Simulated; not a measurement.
# GeS2 monolayer (2H): modes against uniaxial strain along a, the zigzag direction, with the width clamped, part 3 of 3

Aim: how do the optical modes of GeS2 monolayer (2H) shift and split under this strain?

DFT PBE, scalar-relativistic, plane waves, PAW; PAW set soft_1.

So far, highest optical mode at the zone centre (no LO-TO term) (cm⁻¹): step 4 (zone-centre response at rest) 361; step 6 (strain 5 %) 361.

## 8. Modes of this member: uniaxial strain of -3 % along a, the zigzag direction, with the width clamped

The zone-centre modes follow for uniaxial strain of -3 % along a, the zigzag direction, with the width clamped.

The input, input.yaml:

```yaml
crystal:
  lattice:
    - [3.2825398364, 0.0, 0.0]
    - [-1.6412699182, 2.930683389, 0.0]
    - [0.0, 0.0, 30.0]
  atoms:
    - { symbol: Ge, position: [0.3337701057, 0.6675402114, 0.3333333333] }
    - { symbol: S, position: [0.6664482804, 0.3328965609, 0.3846466833] }
    - { symbol: S, position: [0.6664482804, 0.3328965609, 0.2820199834] }
  periodic: [true, true, false]
kpoints:
  mp_grid: { grid: [15, 15, 1] }
hamiltonian:
  xc: pbe
  pseudopotentials: { kind: paw, paw: { folder: soft_1 } }
scf:
  occupations: { method: methfessel_paxton, width: 0.2 }
output:
  eigenvalues: true
phonons:
  method: dfpt
```

Command:

```sh
dft run input.yaml --threads 4 --pin off --max-ram 16384MiB --backend cpu --events-out ev --progress --plain --runs-dir out
```

Numbers of over 12 decimals in the logs are rounded to 6 here.

Output:

```text
[...]
Crystal: 3 atoms, lattice volume = 288.603 Å³
Basis set: ecut = 420 eV, 5709 PW (Γ), exchange–correlation on 48×48×432 points (8 copies of the dense FFT grid, shifted against one another)
Bands: 17, of which v1, the nominal top of the filled ones, is band 13 counted from 1 (12 counted from 0)
Symmetry: 4 space group operations
k-points: 64 of 225 (irreducible under 2 space group operations, time reversal used)
[...]
k-point 2: bands = [... 9 lower, -8.1213, -7.0681, -6.8562, -5.7922, -3.9980, -2.0419, -0.8463, -0.2876]
  k-point 63: bands = [... 9 lower, -10.3493, -10.0189, -7.8802, -6.6462, -4.9323, -2.6575, -0.5198, -0.1680]
  ° read free of the cell's end (the report's vacuum.weakly_bound_levels)
[...]
ASR residual: 2.436e-5 → 0.000e0 eV/Å²; symmetrization residual: 4.774e-6 eV/Å²
  ASR residual per site (eV/Å²): 2.44e-5 2.04e-5 2.04e-5
  Γ frequencies (cm⁻¹): -184.93 -174.90 0.00 0.00 0.00 178.55 191.65 332.71 354.05
[...]
[key lines of the parts left out:]
SCF converged after 11 iterations
Free energy (F): -6098.600061 eV
Fermi energy:    -5.868302 eV
```

Run time: 59 s. Hardware: 4 threads of Arm Neoverse V1, shared host; peak memory 1.4 GiB; 3.8 min of CPU time.

Numbers from this step:

```yaml
sum_rule_residual_before_enforcement: 2.44e-5 eV/Å²
highest_optical_mode_at_the_zone_centre_no_lo_to_term: 354.1 cm⁻¹
lowest_optical_zone_centre_mode: -184.9 cm⁻¹
```

Patterns of degenerate modes are one choice out of their space. Modes at Γ, with each element's share of the kinetic energy (negative means imaginary):

| mode | frequency (cm⁻¹) | symmetry | Ge % | S % |
| --- | --- | --- | --- | --- |
| 1 | -184.9 | B1 | 0 | 100 |
| 2 | -174.9 | A2 | 0 | 100 |
| 3 | 0.0 | acoustic | 53 | 47 |
| 4 | 0.0 | acoustic | 53 | 47 |
| 5 | 0.0 | acoustic | 53 | 47 |
| 6 | 178.6 | A1 | 47 | 53 |
| 7 | 191.7 | B2 | 47 | 53 |
| 8 | 332.7 | B1 | 47 | 53 |
| 9 | 354.1 | A1 | 0 | 100 |

The lowest optical mode is imaginary, 184.9i cm⁻¹, so the energy falls along it, and the highest lies at 354.1 cm⁻¹.

## 9. The series together

The members are set side by side, also those not shown above.

Energies are extrapolated to zero smearing, and E0 is that at rest; imaginary frequencies occur in the series; the cell is clamped and the atoms are relaxed; all runs use 15×15×1 k points and Methfessel-Paxton smearing of 0.2 eV. State of the crystal along the series:

| strain (%) | E - E0 (meV/atom) |
| --- | --- |
| -3 | 9.294 |
| -2 | 4.098 |
| -1 | 1.033 |
| 0 | 0 |
| 1 | 0.8811 |
| 2 | 3.544 |
| 3 | 7.867 |
| 4 | 13.75 |
| 5 | 21.09 |

Optical modes are counted from below at rest and tracked from member to member by their patterns, and modes that stay within 0.3 cm⁻¹ of each other stand once; labels, where given, are those at rest, then, where named, those of the strained cell; imaginary frequencies occur in the series; the cell is clamped and the atoms are relaxed; all runs use 15×15×1 k points and Methfessel-Paxton smearing of 0.2 eV. Optical modes along the series:

| strain (%) | optical mode 1 E'' to A2 single part (cm⁻¹) | optical mode 2 E'' single part (cm⁻¹) | optical mode 3 E' single part (cm⁻¹) | optical mode 4 E' to A1 single part (cm⁻¹) | optical mode 5 A2'' (cm⁻¹) | optical mode 6 A1' to A1 (cm⁻¹) |
| --- | --- | --- | --- | --- | --- | --- |
| -3 | -174.9 | -184.9 | 191.7 | 178.6 | 332.7 | 354.1 |
| -2 | -182 | -188.8 | 187.3 | 177.6 | 334.5 | 356.3 |
| -1 | -188.5 | -191.9 | 182.3 | 177 | 335.1 | 358.5 |
| 0 | -194.4 | -194.4 | 176.6 | 176.6 | 334.4 | 360.7 |
| 1 | -199.8 | -196.5 | 170.1 | 176.1 | 332.4 | 363.2 |
| 2 | -204.7 | -198.2 | 162.9 | 175.5 | 328.9 | 365.9 |
| 3 | -209 | -199.7 | 155 | 174.6 | 324.2 | 368.2 |
| 4 | -212.8 | -200.9 | 146.4 | 173.7 | 318.8 | 367.3 |
| 5 | -215.8 | -201.5 | 137.6 | 172.9 | 313.6 | 361.2 |

Value and slope at zero strain of a cubic (a lower polynomial where under five rows exist) through the rows within 2 % of rest. Slopes at rest:

| mode | frequency (cm⁻¹) | shift per percent of strain (cm⁻¹) |
| --- | --- | --- |
| optical mode 3 E' single part | 176.6 | -6.09 |
| optical mode 4 E' to A1 single part | 176.6 | -0.43 |
| optical mode 5 A2'' | 334.4 | -1.35 |
| optical mode 6 A1' to A1 | 360.7 | 2.33 |

## 10. What came out

```
members                                                          : 9
highest optical mode at the zone centre (no LO-TO term), at rest : 360.7 cm⁻¹
optical mode 3 E' single part, shift per percent                 : -6.09 cm⁻¹
optical mode 4 E' to A1 single part, shift per percent           : -0.43 cm⁻¹
optical mode 5 A2'', shift per percent                           : -1.35 cm⁻¹
optical mode 6 A1' to A1, shift per percent                      : 2.33 cm⁻¹
```

In words: The strain lowers the symmetry: the level at 176.6 cm⁻¹ splits, into 137.6 and 172.9 cm⁻¹ at +5 %. Within 2 % of rest optical mode 5 A2'' bends away from a straight line, so a single slope holds only near rest. The fastest shift in the table of slopes is -6.1 cm⁻¹ for each percent (optical mode 3 E' single part). The width is clamped, so the contraction across the strain that a free sheet shows is left out. A mode is imaginary at strain (%) -3, -2, -1, 0, 1, 2, 3, 4 and 5, where this structure is not a minimum. These are harmonic frequencies at zero temperature: anharmonic shifts, linewidths and thermal expansion are left out. With no gap, or one that is small against the smearing, the frequencies hang on the k mesh and the smearing, most of all near Kohn anomalies. A semilocal functional can close a gap that the real compound would have, so the metallic treatment may be an artefact of the level. The starting cell was built on a prototype and not taken from a measurement. Only the zone centre was solved, so an instability at another wavevector cannot show here.

[Logs are printed without paths, hosts, clocks, repeated set-up lines and the standing remarks that a program may print on its own settings, such as how far it seeks lower states.]

[Hosts, paths, dates, database ids (printed as entryN), source tags and the programs' standing remarks are cut or masked in the printed files.]
